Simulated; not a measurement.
# Cd/SiC/Cd: the effect of an inserted layer, part 7 of 7

The clean Cd/SiC/Cd junction against two with a changed interface. Both electrodes are Cd hcp(0001); the barrier is SiC wurtzite(0001) (whole bilayers). In the first transport cell, after relaxation, the nearest pair of electrode and barrier is Cd–C at 2.26 Å, along the normal, at the lower face and Cd–Si at 3.14 Å, at a slant, at the upper one. Added layers are forced onto the same net, whatever their own spacing. All share a net of side 3.03 Å, which strains the lower electrode by +0.0 % and the barrier by -1.9 %, against typed lattice constants near PBE's. The first steps treat the bulk electrodes alone.

PBE DFT, plane waves, PAW files (the session's first sound run).

So far, transmission at the Fermi level (a spin, zone mean): step 4 (transmission over a wide range of energy, inserted clean, atomic planes in the …) 0.00853; step 5 (conductance on a fine mesh, inserted clean, atomic planes in the barrier 8) 0.00838; step 7 (transmission over a wide range of energy, inserted 2 monolayer of Hf at the …) 0.0109; step 8 (conductance on a fine mesh, inserted 2 monolayer of Hf at the left face, gap …) 0.00470; step 10 (the open system: T(E), inserted 1 monolayer of Ag at the left face.

## Step 11: Conductance on a fine mesh, inserted 1 monolayer of Ag at the left face, gap between the electrodes 15.41 Å (continued)

Level of this step: PBE DFT, plane waves, PAW files; ballistic transmission by layer matching between semi-infinite leads.

One spin. Table of transmission, zone mean by energy, zero at the Fermi level:

| energy (eV) | transmission, zone mean |
| --- | --- |
| -0.260 | 0.0422 |
| -0.223 | 0.0300 |
| -0.185 | 0.0451 |
| -0.147 | 0.0393 |
| -0.110 | 0.0231 |
| -0.072 | 0.0160 |
| -0.035 | 0.0134 |
| 0.003 | 0.0127 |
| 0.040 | 0.0118 |
| 0.077 | 0.0110 |
| 0.115 | 0.0104 |
| 0.152 | 0.00972 |
| 0.190 | 0.0107 |
| 0.228 | 0.0104 |
| 0.265 | 0.0106 |

G = 1.3e13 S/m² (1/G = 0.0781 Ω µm²), 1.6 times the clean junction, a change inside the error estimates. The largest error estimate is 65 %, from the leads' distance from neutrality. In the worse lead the potential repeats within 59 meV, which the program flags as too much for a lead, so G carries that doubt.

## Step 12: The runs side by side

This step: Conductance with and without an inserted layer.

No new run: the results side by side.

Ladder, by row:

| level | run | G (S/m²) | resistance beyond half of each lead's own (Ω µm²) | core seconds |
| --- | --- | --- | --- | --- |
| clean | converged | 8.24e12 | 0.1198 | 1430 |
| 2 monolayer of Hf at the left face | converged | 7.32e12 | 0.135 | 1897 |
| 1 monolayer of Ag at the left face | converged | 1.28e13 | 0.07646 | 1626 |

## Step 13: A repeat with changed settings

This step: PBE DFT, plane waves, PAW files; ballistic transmission by layer matching between semi-infinite leads; changed: hamiltonian.xc = "pbe96".

System of this step: Cd/SiC/Cd. The cell holds 30 atoms: 22 Cd, 4 C and 4 Si. Its edges and angles: a = 3.030 Å, b = 3.030 Å, c = 85.316 Å, α = 90.0°, β = 90.0°, γ = 120.0°. Regions: left electrode, 11 atoms (11 Cd); barrier, 8 atoms (4 C and 4 Si); right electrode, 11 atoms (11 Cd). Vacuum lies along c.

This run repeats an earlier one, its twin (the spectrum run, 8 atomic planes between the electrodes, clean), with one setting changed (hamiltonian.xc; files written aside). The setting was drawn as a possible misstep, on purpose. Where the input is shown as a difference, that is against the step before, not the twin.

input.yaml reads:

```yaml
crystal:
  lattice:
    - [3.03, 0.0, 0.0]
    - [-1.515, 2.6240569735, 0.0]
    - [0.0, 0.0, 85.316337482]
  atoms:
    - { symbol: Cd, position: [0.33333333, 0.66666667, 0.0820475914] }
    - { symbol: Cd, position: [0.0, 0.0, 0.1165220009] }
    - { symbol: Cd, position: [0.33333333, 0.66666667, 0.1509964103] }
    - { symbol: Cd, position: [0.0, 0.0, 0.1854708197] }
    - { symbol: Cd, position: [0.33333333, 0.66666667, 0.2199452292] }
    - { symbol: Cd, position: [0.0, 0.0, 0.2544196386] }
    - { symbol: Cd, position: [0.33333333, 0.66666667, 0.288894048] }
    - { symbol: Cd, position: [0.0, 0.0, 0.3233684575] }
    - { symbol: Cd, position: [0.33333333, 0.66666667, 0.3578428669] }
    - { symbol: Cd, position: [0.0, 0.0, 0.3923172764] }
    - { symbol: Cd, position: [0.33333333, 0.66666667, 0.4224157138] }
    - { symbol: C, position: [0.33333333, 0.66666667, 0.4489338896] }
    - { symbol: Si, position: [0.66666667, 0.33333333, 0.4554188145] }
    - { symbol: C, position: [0.66666667, 0.33333333, 0.4782461763] }
    - { symbol: Si, position: [0.33333333, 0.66666667, 0.4853271222] }
    - { symbol: C, position: [0.33333333, 0.66666667, 0.5080186074] }
    - { symbol: Si, position: [0.66666667, 0.33333333, 0.5151764168] }
    - { symbol: C, position: [0.66666667, 0.33333333, 0.537964285] }
    - { symbol: Si, position: [0.33333333, 0.66666667, 0.5454020436] }
    - { symbol: Cd, position: [0.66666667, 0.33333333, 0.5759098965] }
    - { symbol: Cd, position: [0.33333333, 0.66666667, 0.6076827236] }
    - { symbol: Cd, position: [0.66666667, 0.33333333, 0.6421571331] }
    - { symbol: Cd, position: [0.33333333, 0.66666667, 0.6766315425] }
    - { symbol: Cd, position: [0.66666667, 0.33333333, 0.711105952] }
    - { symbol: Cd, position: [0.33333333, 0.66666667, 0.7455803614] }
    - { symbol: Cd, position: [0.66666667, 0.33333333, 0.7800547708] }
    - { symbol: Cd, position: [0.33333333, 0.66666667, 0.8145291803] }
    - { symbol: Cd, position: [0.66666667, 0.33333333, 0.8490035897] }
    - { symbol: Cd, position: [0.33333333, 0.66666667, 0.8834779991] }
    - { symbol: Cd, position: [0.66666667, 0.33333333, 0.9179524086] }
kpoints:
  mp_grid: { grid: [12, 12, 1] }
scf:
  occupations: { method: fermi_dirac, width: 0.1 }
  max_iter: 150
hamiltonian:
  xc: pbe96
output:
  transmission:
    kmesh: [12, 12]
    e_range: [-2.5, 2.5]
    de: 0.1
    leads: [[4, 6], [24, 26]]
  dos: { projected: true, e_range: [-6, 5], de: 0.05 }
  write_potential: true
  write_density: true
  volumetric_format: npy
```

On the command line:

```sh
> dft run input.yaml --threads 4 --pin off --max-ram 10240MiB --backend cpu --events-out ev --progress --plain --runs-dir out
```

Numbers of over 12 decimals in the logs are rounded to 6 here.

Output:

```text
Error: YAML parse error: error: line 43 column 7: hamiltonian.xc: unknown variant `pbe96`, expected one of `lda`, `lda-pw`, `pw92`, `pbe`, `pbesol`, `rpbe`, `revpbe`, `blyp`, `pbe0`, `revpbe0`, `b3lyp`, `b3lyp5`, `hse06`, `wpbeh`, `hiss`, `lc_wpbe`, `cam_b3lyp`, `hf`, `r2scan`, `r2scanh`, `r2scan0`, `r2scan50`
  --> <input>:43:7
   |
41 |   max_iter: 150
42 | hamiltonian:
43 |   xc: pbe96
   |       ^ hamiltonian.xc: unknown variant `pbe96`, expected one of `lda`, `lda-pw`, `pw92`, `pbe`, `pbesol`, `rpbe`, `revpbe`, `blyp`, `pbe0`, `revpbe0`, `b3lyp`, `b3lyp5`, `hse06`, `wpbeh`, `hiss`, `lc_wpbe`, `cam_b3lyp`, `hf`, `r2scan`, `r2scanh`, `r2scan0`, `r2scan50`
44 | output:
45 |   transmission:
   |
```

Wall time 0.06 s (4 threads of Intel Xeon at 2.50GHz (Skylake/Cascade Lake), shared host); peak memory 0.027 GiB.

The input was rejected at the start.

The program's message: “Error: YAML parse error: error: line 43 column 7: hamiltonian.xc: unknown variant `pbe96`, expected one of `lda`, `lda-pw`, `pw92`, `pbe`, `pbesol`, `rpbe`, `revpbe`, `blyp`, `pbe0`, `revpbe0`, `b3lyp …”

The change that led to it: hamiltonian.xc = "pbe96".

## Step 14: What came out

| Item | Value |
| --- | --- |
| conductance, clean | 8.2e12 S/m² |
| conductance, 2 monolayer of Hf at the left face | 7.3e12 S/m² |
| conductance, 1 monolayer of Ag at the left face | 1.3e13 S/m² |

With 2 monolayer of Hf at the left face the conductance is 0.89 times that of the clean junction, a change inside the error estimates. With 1 monolayer of Ag at the left face the conductance is 1.6 times that of the clean junction, a change inside the error estimates. The program's largest error estimate on these conductances is 205 %, from the leads' potential steps, in the run that gave 7.3e12 S/m², so that value may be off by a large factor, and what is derived from it shares the doubt. In 3 of these 3 runs a lead's potential steps by more than 25 meV, which the program flags as too much. No spin-orbit coupling, phonons, disorder or image charges enter; the interfaces are ordered, one cell wide and lattice-matched by strain. Semilocal gaps are too small, which can bring a band edge of the barrier nearer to the Fermi level than it is.

[Logs are printed without paths, hosts, clocks, repeated set-up lines and the standing remarks that a program may print on its own settings, such as how far it seeks lower states.]

[Hosts, paths, dates, database ids (printed as entryN), source tags and the programs' standing remarks are cut or masked in the printed files.]
